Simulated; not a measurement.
# Simulated STM of Pt(110)-(2x1)-Au surface alloy

Wanted: filled- and empty-state images of Pt(110)-(2x1)-Au surface alloy.

Main program and level: unnamed code; plane-wave DFT, r2SCAN, built-in PAW, in the first sound run; inputs show where later runs differ.

This is a report of a sequence of runs, with most program output left out.

## 1. Starting point

The cell holds 10 atoms: 9 Pt and 1 Au. Cell: a = 3.920 Å, b = 5.544 Å, c = 22.844 Å, α = 90.0°, β = 90.0°, γ = 90.0°. Vacuum lies along c.

As a file:

```cif
data_structure
_symmetry_space_group_name_H-M 'P 1'
_symmetry_Int_Tables_number 1
_cell_length_a 3.9200
_cell_length_b 5.5437
_cell_length_c 22.8437
_cell_angle_alpha 90.000
_cell_angle_beta 90.000
_cell_angle_gamma 90.000
_cell_volume 496.43
loop_
_atom_site_label
_atom_site_type_symbol
_atom_site_fract_x
_atom_site_fract_y
_atom_site_fract_z
_atom_site_occupancy
Pt1 Pt 0.00000 0.00000 0.37209 1
Pt2 Pt 0.00000 0.50000 0.37209 1
Pt3 Pt 0.50000 0.25000 0.43276 1
Pt4 Pt 0.50000 0.75000 0.43276 1
Pt5 Pt 0.00000 0.00000 0.49343 1
Pt6 Pt 0.00000 0.50000 0.49343 1
Pt7 Pt 0.50000 0.25000 0.55410 1
Pt8 Pt 0.50000 0.75000 0.55410 1
Pt9 Pt 0.00000 0.00000 0.61477 1
Au10 Au 0.00000 0.50000 0.62791 1
```

## 2. Relaxing the slab

The structure is relaxed first, because levels and dipoles at a surface follow the positions of the outer atoms.

Contents of input.yaml:

```yaml
crystal:
  lattice:
    - [3.92, 0.0, 0.0]
    - [0.0, 5.5437171645, 0.0]
    - [0.0, 0.0, 22.8437171645]
  atoms:
    - { symbol: Pt, position: [0.0, 0.0, 0.3720935581] }
    - { symbol: Pt, position: [0.0, 0.5, 0.3720935581] }
    - { symbol: Pt, position: [0.5, 0.25, 0.4327636006] }
    - { symbol: Pt, position: [0.5, 0.75, 0.4327636006] }
    - { symbol: Pt, position: [0.0, 0.0, 0.4934336431] }
    - { symbol: Pt, position: [0.0, 0.5, 0.4934336431] }
    - { symbol: Pt, position: [0.5, 0.25, 0.5541036856] }
    - { symbol: Pt, position: [0.5, 0.75, 0.5541036856] }
    - { symbol: Pt, position: [0.0, 0.0, 0.6147737281] }
    - { symbol: Au, position: [0.0, 0.5, 0.6279064419] }
kpoints:
  mp_grid: { grid: [7, 5, 1] }
hamiltonian:
  xc: r2scan
scf:
  occupations: { method: fermi_dirac, width: 0.1 }
  convergence: { dr2_threshold: 1.0e-08 }
efield:
  axis: 3
  dipole_correction: true
  ramp_position: 0.97
  ramp_width: 0.06
relax:
  f_tol: 0.015
  max_steps: 90
  constraints: [{ sites: [0, 1, 2, 3] }]
output:
  write_potential: true
  write_density: true
  volumetric_format: npy
```

Started as:

```
> dft run input.yaml --threads 4 --pin off --max-ram 12288MiB --backend cpu --events-out ev --progress --plain --runs-dir out
```

Wall time 3.4 min (4 threads of Arm Neoverse V2, shared host); peak memory 2.7 GiB; 13 min of CPU time.

Step by step:

| step | energy less that of the first step (eV) | largest force component (eV/Å) |
| --- | --- | --- |
| 1 | 0.0000 | 1.0745 |
| 2 | -0.1038 | 0.8964 |
| 3 | -0.2168 | 0.1046 |
| 4 | -0.2178 | 0.0108 |

The run keeps the 4 symmetry operations that it works with, so distortions that break them were not tested.

The atoms that moved most (Å):

| atom | dx | dy | dz | length |
| --- | --- | --- | --- | --- |
| Au10 | 0.000 | 0.000 | -0.113 | 0.113 |
| Pt8 | 0.000 | -0.008 | 0.111 | 0.111 |
| Pt7 | 0.000 | 0.008 | 0.111 | 0.111 |
| Pt9 | 0.000 | 0.000 | -0.082 | 0.082 |
| Pt6 | 0.000 | 0.000 | 0.058 | 0.058 |
| Pt5 | 0.000 | 0.000 | -0.018 | 0.018 |

Numbers from this step:

| Item | Value |
| --- | --- |
| energy at zero smearing | -125989.1926 eV |
| work function, upper face | 5.263 eV |
| work function, lower face | 5.352 eV |
| dipole along the normal | 0.01070 e·Å |
| step between the vacuum levels | -0.08909 eV |

The relaxation took 4 steps and lowered the energy by 0.22 eV; the largest force on the free atoms ends at 0.011 eV/Å.

The work function of the upper face is 5.26 eV.

## 3. Images and spectra

This step: plane-wave DFT, r2SCAN, built-in PAW; Tersoff-Hamann images.

In the Tersoff-Hamann model the current follows the density of the states between the Fermi level and the bias, at the tip's place. That density is a faint tail, so the mesh is dense, empty bands are added and converged tightly, and narrow windows give the spectrum.

Contents of input.yaml:

```yaml
crystal:
  lattice:
    - [3.92, 0.0, 0.0]
    - [0.0, 5.5437171645, 0.0]
    - [0.0, 0.0, 22.8437171645]
  atoms:
    - { symbol: Pt, position: [0.0, 0.0, 0.3720935581] }
    - { symbol: Pt, position: [0.0, 0.5, 0.3720935581] }
    - { symbol: Pt, position: [0.5, 0.25, 0.4327636006] }
    - { symbol: Pt, position: [0.5, 0.75, 0.4327636006] }
    - { symbol: Pt, position: [0.0, 0.0, 0.4926292794] }
    - { symbol: Pt, position: [0.0, 0.5, 0.4959699196] }
    - { symbol: Pt, position: [0.5, 0.2514968121, 0.5589684182] }
    - { symbol: Pt, position: [0.5, 0.7485031879, 0.5589684182] }
    - { symbol: Pt, position: [0.0, 0.0, 0.6112022396] }
    - { symbol: Au, position: [0.0, 0.5, 0.622966857] }
kpoints:
  mp_grid: { grid: [16, 12, 1] }
hamiltonian:
  xc: r2scan
scf:
  occupations: { method: fermi_dirac, width: 0.05 }
  convergence: { dr2_threshold: 1.0e-09 }
  n_extra_bands: 22
efield:
  axis: 3
  dipole_correction: true
  ramp_position: 0.97
  ramp_width: 0.06
output:
  band_densities:
    - { e_range: [-0.1, 0] }
    - { e_range: [-0.5, 0] }
    - { e_range: [-1.0, 0] }
    - { e_range: [0, 0.1] }
    - { e_range: [0, 0.5] }
    - { e_range: [0, 1.0] }
    - { e_range: [-2.0, -1.8] }
    - { e_range: [-1.8, -1.6] }
    - { e_range: [-1.6, -1.4] }
    - { e_range: [-1.4, -1.2] }
    - { e_range: [-1.2, -1.0] }
    - { e_range: [-1.0, -0.8] }
    - { e_range: [-0.8, -0.6] }
    - { e_range: [-0.6, -0.4] }
    - { e_range: [-0.4, -0.2] }
    - { e_range: [-0.2, 0.0] }
    - { e_range: [0.0, 0.2] }
    - { e_range: [0.2, 0.4] }
    - { e_range: [0.4, 0.6] }
    - { e_range: [0.6, 0.8] }
    - { e_range: [0.8, 1.0] }
    - { e_range: [1.0, 1.2] }
    - { e_range: [1.2, 1.4] }
    - { e_range: [1.4, 1.6] }
    - { e_range: [1.6, 1.8] }
    - { e_range: [1.8, 2.0] }
  band_residual_tolerance: 0.0001
  dos: { projected: true, e_range: [-5, 4] }
  write_potential: true
  write_density: true
  volumetric_format: npy
```

It took 6.3 min on 4 threads; peak memory 5.4 GiB.

Numbers from this step:

* energy at zero smearing: -125989.1895 eV
* work function, upper face: 5.268 eV
* work function, lower face: 5.354 eV
* dipole along the normal: 0.01039 e·Å
* decay constant at -0.1 V: 1.199 Å⁻¹
* decay constant at -0.5 V: 1.250 Å⁻¹
* decay constant at -1 V: 1.284 Å⁻¹
* decay constant at +0.1 V: 1.224 Å⁻¹
* decay constant at +0.5 V: 1.222 Å⁻¹
* decay constant at +1 V: 1.222 Å⁻¹
* step between the vacuum levels: -0.08654 eV

Tip height over the top atom over a1 and a2. Constant current at the density 2.402e-07 e/Å^3, sample bias +0.1 V.

Ten even steps from '_' (4.92 Å) to '@' (5.08 Å):
```
@@@@@@@@@@%%####****++====----------====++****####%%@@@@@@@@
@@@@@@@@%%%%####**++++====----------====++++**####%%%%@@@@@@
@@@@@@%%%%####****++====--------------====++****####%%%%@@@@
%%%%%%%%####****++====----::::::::::----====++****####%%%%%%
##########****++====----::::::::::::::----====++****########
####******++++====----::::..........::::----====++++******##
********++++====----::::......__......::::----====++++******
**++++++++====----::::....__________....::::----====++++++++
++++++++====----::::....______________....::::----====++++++
++++++======----::::....______________....::::----======++++
++++++======----::::....______________....::::----======++++
++++++======----::::....______________....::::----======++++
++++++======----::::....______________....::::----======++++
++++++++====----::::....______________....::::----====++++++
++++++++++====----::......__________......::----====++++++++
******++++++==----::::......______......::::----==++++++****
**********++++==----::::..............::::----==++++********
########****++++==----::::::......::::::----==++++****######
%%%%%%####****++++==----::::::::::::::----==++++****####%%%%
%%%%%%%%%%####**++++==------::::::------==++++**####%%%%%%%%
@@@@@@%%%%%%##****++++==--------------==++++****##%%%%%%@@@@
@@@@@@@@%%%%####**++++====----------====++++**####%%%%@@@@@@
@@@@@@@@@@%%%%##****++====----------====++****##%%%%@@@@@@@@
```
Columns: a1 from 0 to 0.967; rows upwards: a2 from 0 to 0.978.

Tip height over the top atom over a1 and a2. Constant current at the density 3.687e-07 e/Å^3, sample bias -0.1 V.

Ten even steps from '0' (4.953 Å) to '9' (5.038 Å):
```
998877654321100000112345677889
988877654321100000112345677888
888876654321100000112345667888
888876654321100000112345667888
888876654322110001122345667888
888877654332111111123345677888
988877655432211111223455677888
999887665433222122233456678899
999887765543322222334556778899
999988766544332223344566788999
999988776544333333344567788999
999988776544333333344567788999
999988766544333233344566788999
999987765543322222334556778999
999887765443222222234456778899
998877655433221112233455677889
888877654432211111223445677888
888877654332110001123345677888
888876654321100000112345667888
888876654321100000112345667888
988876654321100000112345667888
998877654321100000112345677889
998877654321100000112345677889
```
Columns: a1 from 0 to 0.967; rows upwards: a2 from 0 to 0.978.

Tip height over the top atom over a1 and a2. Constant current at the density 8.771e-05 e/Å^3, sample bias -0.5 V.

Ten even steps from '_' (2.73 Å) to '@' (3.21 Å):
```
##########****++====--::....______....::--====++****########
########****++++==----::....______....::----==++++****######
########****++++==--::::..__________..::::--==++++****######
######******++====--::....__________....::--====++******####
####******++++====--::....__________....::--====++++******##
######******++====--::....__________....::--====++******####
########****++++==----::....______....::----==++++****######
%%%%%%######**++++==--::::..........::::--==++++**######%%%%
@@@@%%%%%%####**++++==--::::......::::--==++++**####%%%%%%@@
@@@@@@@@%%%%####**++====--::::::::::--====++**####%%%%@@@@@@
@@@@@@@@@@%%%%##**++++==--::::::::::--==++++**##%%%%@@@@@@@@
@@@@@@@@@@%%%%##****++==----::::::----==++****##%%%%@@@@@@@@
@@@@@@@@%%%%####**++++==--::::::::::--==++++**####%%%%@@@@@@
@@@@@@%%%%%%##****++==----::::..::::----==++****##%%%%%%@@@@
%%%%%%%%####****++==----::..........::----==++****####%%%%%%
%%%%######****++====--::....______....::--====++****######%%
########****++++==--::::..__________..::::--==++++****######
######****++++====--::....__________....::--====++++****####
####******++++====--::....__________....::--====++++******##
######******++====--::....__________....::--====++******####
########****++++==--::::..__________..::::--==++++****######
##########****++==----::....______....::----==++****########
##########****++====--::....______....::--====++****########
```
Columns: a1 from 0 to 0.967; rows upwards: a2 from 0 to 0.978.

Tip height over the top atom over a1 and a2. Constant current at the density 1.304e-04 e/Å^3, sample bias -1 V.

Ten even steps from '0' (2.71 Å) to '9' (3.23 Å):
```
777666554332110001123345566677
777666554332110001123345566677
776666544322100000122344566667
766665544321100000112344556666
776665544321100000112344556667
777666544321100000112344566677
777776654332110001123345667777
888877665432211011223456677888
998887765543221112234556778889
999988776544322222344567788999
999998876654322222345667889999
999998876654332223345667889999
999998876554322222345567889999
999888766543321112334566788899
888887765443211111234456778888
887776655432110001123455667778
777766554322100000122345566777
776665544321100000112344556667
766665544321100000112344556666
776665544322100000122344556667
777666554322100000122345566677
777666554332110001123345566677
777666554332110001123345566677
```
Columns: a1 from 0 to 0.967; rows upwards: a2 from 0 to 0.978.

Density over a1 and a2. Constant height 5 Å over the top atom, sample bias -0.1 V.

Values in units of 1e-7 e/Å³, 12 rows by 16 columns, each cell a mean:
```
4.0 3.9 3.9 3.7 3.6 3.5 3.4 3.3 3.3 3.3 3.4 3.5 3.7 3.8 3.9 4.0
4.0 3.9 3.8 3.7 3.6 3.5 3.4 3.3 3.3 3.4 3.4 3.5 3.7 3.8 3.9 3.9
4.0 3.9 3.8 3.7 3.6 3.5 3.4 3.4 3.4 3.4 3.5 3.6 3.7 3.8 3.9 3.9
4.0 3.9 3.9 3.8 3.7 3.6 3.5 3.4 3.4 3.4 3.5 3.6 3.7 3.8 3.9 4.0
4.0 4.0 3.9 3.8 3.7 3.6 3.5 3.5 3.5 3.5 3.6 3.7 3.8 3.9 3.9 4.0
4.0 4.0 3.9 3.9 3.7 3.6 3.6 3.5 3.5 3.5 3.6 3.7 3.8 3.9 4.0 4.0
4.0 4.0 3.9 3.8 3.7 3.6 3.6 3.5 3.5 3.5 3.6 3.7 3.8 3.9 4.0 4.0
4.0 4.0 3.9 3.8 3.7 3.6 3.5 3.5 3.5 3.5 3.6 3.6 3.8 3.9 3.9 4.0
4.0 3.9 3.9 3.8 3.7 3.5 3.5 3.4 3.4 3.4 3.5 3.6 3.7 3.8 3.9 4.0
4.0 3.9 3.8 3.7 3.6 3.5 3.4 3.4 3.3 3.4 3.5 3.6 3.7 3.8 3.9 3.9
4.0 3.9 3.8 3.7 3.6 3.5 3.4 3.3 3.3 3.4 3.4 3.5 3.7 3.8 3.9 3.9
4.0 3.9 3.9 3.7 3.6 3.5 3.4 3.3 3.3 3.3 3.4 3.5 3.7 3.8 3.9 4.0
```
Columns: a1 from 0 to 0.967; rows upwards: a2 from 0 to 0.978.

The local density of states 4 A over the top atom by energy, zero at the Fermi level; values in e/(Å³ eV):

| energy (eV) | mean over the cell | over Au (atom 10) | over Pt (atom 9) |
| --- | --- | --- | --- |
| -1.90 | 2.6e-6 | 3.9e-6 | 1.9e-6 |
| -1.70 | 3.8e-6 | 5.8e-6 | 2.6e-6 |
| -1.50 | 5.0e-6 | 8.1e-6 | 3.9e-6 |
| -1.30 | 8.5e-6 | 1.3e-5 | 7.9e-6 |
| -1.10 | 7.2e-6 | 1.0e-5 | 8.2e-6 |
| -0.90 | 4.3e-6 | 7.3e-6 | 5.3e-6 |
| -0.70 | 7.0e-6 | 1.2e-5 | 7.5e-6 |
| -0.50 | 5.2e-6 | 9.9e-6 | 3.9e-6 |
| -0.30 | 6.0e-6 | 1.2e-5 | 5.4e-6 |
| -0.10 | 2.7e-5 | 3.4e-5 | 3.3e-5 |
| -0.05 | 4.1e-5 | 4.9e-5 | 4.9e-5 |
| 0.05 | 2.8e-5 | 3.0e-5 | 4.1e-5 |
| 0.10 | 2.4e-5 | 2.7e-5 | 3.2e-5 |
| 0.30 | 1.8e-5 | 2.2e-5 | 2.1e-5 |
| 0.50 | 1.1e-5 | 1.6e-5 | 1.2e-5 |
| 0.70 | 8.8e-6 | 9.9e-6 | 1.2e-5 |
| 0.90 | 1.2e-5 | 1.6e-5 | 1.4e-5 |
| 1.10 | 5.5e-6 | 7.7e-6 | 4.8e-6 |
| 1.30 | 1.2e-5 | 1.5e-5 | 1.5e-5 |
| 1.50 | 9.2e-6 | 1.3e-5 | 1.0e-5 |
| 1.70 | 1.5e-5 | 2.0e-5 | 1.6e-5 |
| 1.90 | 1.2e-4 | 1.6e-4 | 1.1e-4 |

States from -1 to 0 eV. Table of planar mean of the window's density by height over the top atom:

| height over the top atom (Å) | planar mean of the window's density (e/Å³) |
| --- | --- |
| 1.50 | 0.00571 |
| 1.75 | 0.00310 |
| 2.00 | 0.00166 |
| 2.25 | 8.8e-4 |
| 2.50 | 4.7e-4 |
| 2.75 | 2.5e-4 |
| 3.00 | 1.3e-4 |
| 3.25 | 6.9e-5 |
| 3.50 | 3.6e-5 |
| 3.75 | 1.9e-5 |
| 4.00 | 9.9e-6 |
| 4.25 | 5.2e-6 |
| 4.50 | 2.8e-6 |
| 4.75 | 1.5e-6 |
| 5.00 | 7.7e-7 |
| 5.25 | 4.1e-7 |
| 5.50 | 2.2e-7 |
| 5.75 | 1.2e-7 |
| 6.00 | 6.2e-8 |
| 6.25 | 3.3e-8 |
| 6.50 | 1.8e-8 |
| 6.75 | 9.6e-9 |
| 7.00 | 5.3e-9 |

Projected DOS per atom over height of the atomic layer and energy from the Fermi level. Layers: Pt2 Pt2 Pt2 Pt2 PtAu from below.

Values in states/eV, 22 rows by 5 columns, each cell a mean:
```
0.15 0.18 0.15 0.18 0.14
0.21 0.21 0.23 0.22 0.18
0.19 0.21 0.18 0.22 0.17
0.28 0.25 0.21 0.24 0.25
0.29 0.32 0.23 0.30 0.28
0.24 0.24 0.19 0.23 0.23
0.26 0.23 0.24 0.24 0.21
0.27 0.25 0.25 0.26 0.24
0.48 0.50 0.52 0.62 0.46
2.05 1.71 1.85 1.23 1.07
2.40 1.48 1.58 1.56 1.33
2.21 1.55 0.89 1.88 1.56
1.96 1.47 1.12 1.88 1.77
1.90 1.28 1.34 1.58 1.51
2.07 1.12 1.54 1.19 1.55
1.99 0.86 1.09 0.95 1.64
1.75 1.46 1.29 1.60 1.74
2.23 1.66 2.00 1.60 2.39
1.43 1.52 1.49 1.26 2.29
1.20 1.70 1.34 1.34 2.05
1.50 2.19 1.34 1.81 2.14
0.56 1.15 0.89 1.29 1.58
```
Columns: height of the atomic layer (Å) from 8.5 to 14.1 (not evenly spaced); rows upwards: energy from the Fermi level (eV) from -4.97 to 3.92.

Band density in the cb plane at fractional x = 0.000, with atoms of Pt and Au within 0.2 Å of it.

Ten steps, logarithmic in the rise over the least value, from '0' (0.00 Å⁻³) to '9' (0.16 Å⁻³), each cell a mean:
```
01246888872478788615877775320000000000000000
01235567641255665302467554210000000000000000
00122334310123432101244332210000000000000000
00111112100001111000011111110000000000000000
00122344310012432100012221110000000000000000
00124567641134664310135522110000000000000000
01235678752156776520236533210000000000000000
01235778762157777520246533210000000000000000
00134677641135775410136632210000000000000000
00123456420013553200024422110000000000000000
00112222210001221000011111110000000000000000
00112222210012221000122222110000000000000000
01134456431134654201356443210000000000000000
01246777752367777514677665310000000000000000
01357988973489899616998886321000000000000000
```
Columns run along c (16.0 Å, from fractional 0.27 to 0.97 of the cell), rows up along b (5.5 Å). Atoms in or near the plane, at fractional coordinates: Pt at (0.37, 0.00), Pt at (0.37, 0.50), Pt at (0.49, 0.00), Pt at (0.50, 0.50), Pt at (0.61, 0.00), Au at (0.62, 0.50).

Band density in the cb plane at fractional x = 0.000, with atoms of Pt and Au within 0.2 Å of it.

Ten steps, logarithmic in the rise over the least value, from '0' (0.00 Å⁻³) to '9' (0.67 Å⁻³), each cell a mean:
```
00135788862368777415788764210000000000000000
00124677641146765303577653210000000000000000
00112344320023442101344332100000000000000000
00112222210001221000111111100000000000000000
00123444421023443210013311100000000000000000
01245677752146776420146632110000000000000000
01357988974268888630356654210000000000000000
01357999984279889741456654310000000000000000
01246888863157777530246643210000000000000000
00134566541034664310124422100000000000000000
00122223210012221100011111100000000000000000
00112223210012321000233221100000000000000000
00123456531135654202466542100000000000000000
00135777752257776414677764210000000000000000
00236888862378888515888874210000000000000000
```
Columns run along c (16.0 Å, from fractional 0.27 to 0.97 of the cell), rows up along b (5.5 Å). Atoms in or near the plane, at fractional coordinates: Pt at (0.37, 0.00), Pt at (0.37, 0.50), Pt at (0.49, 0.00), Pt at (0.50, 0.50), Pt at (0.61, 0.00), Au at (0.62, 0.50).

(Continued in part 2 of 2.)

[Logs are printed without paths, hosts, clocks, repeated set-up lines and the standing remarks that a program may print on its own settings, such as how far it seeks lower states.]

[Hosts, paths, dates, database ids (printed as entryN), source tags and the programs' standing remarks are cut or masked in the printed files.]
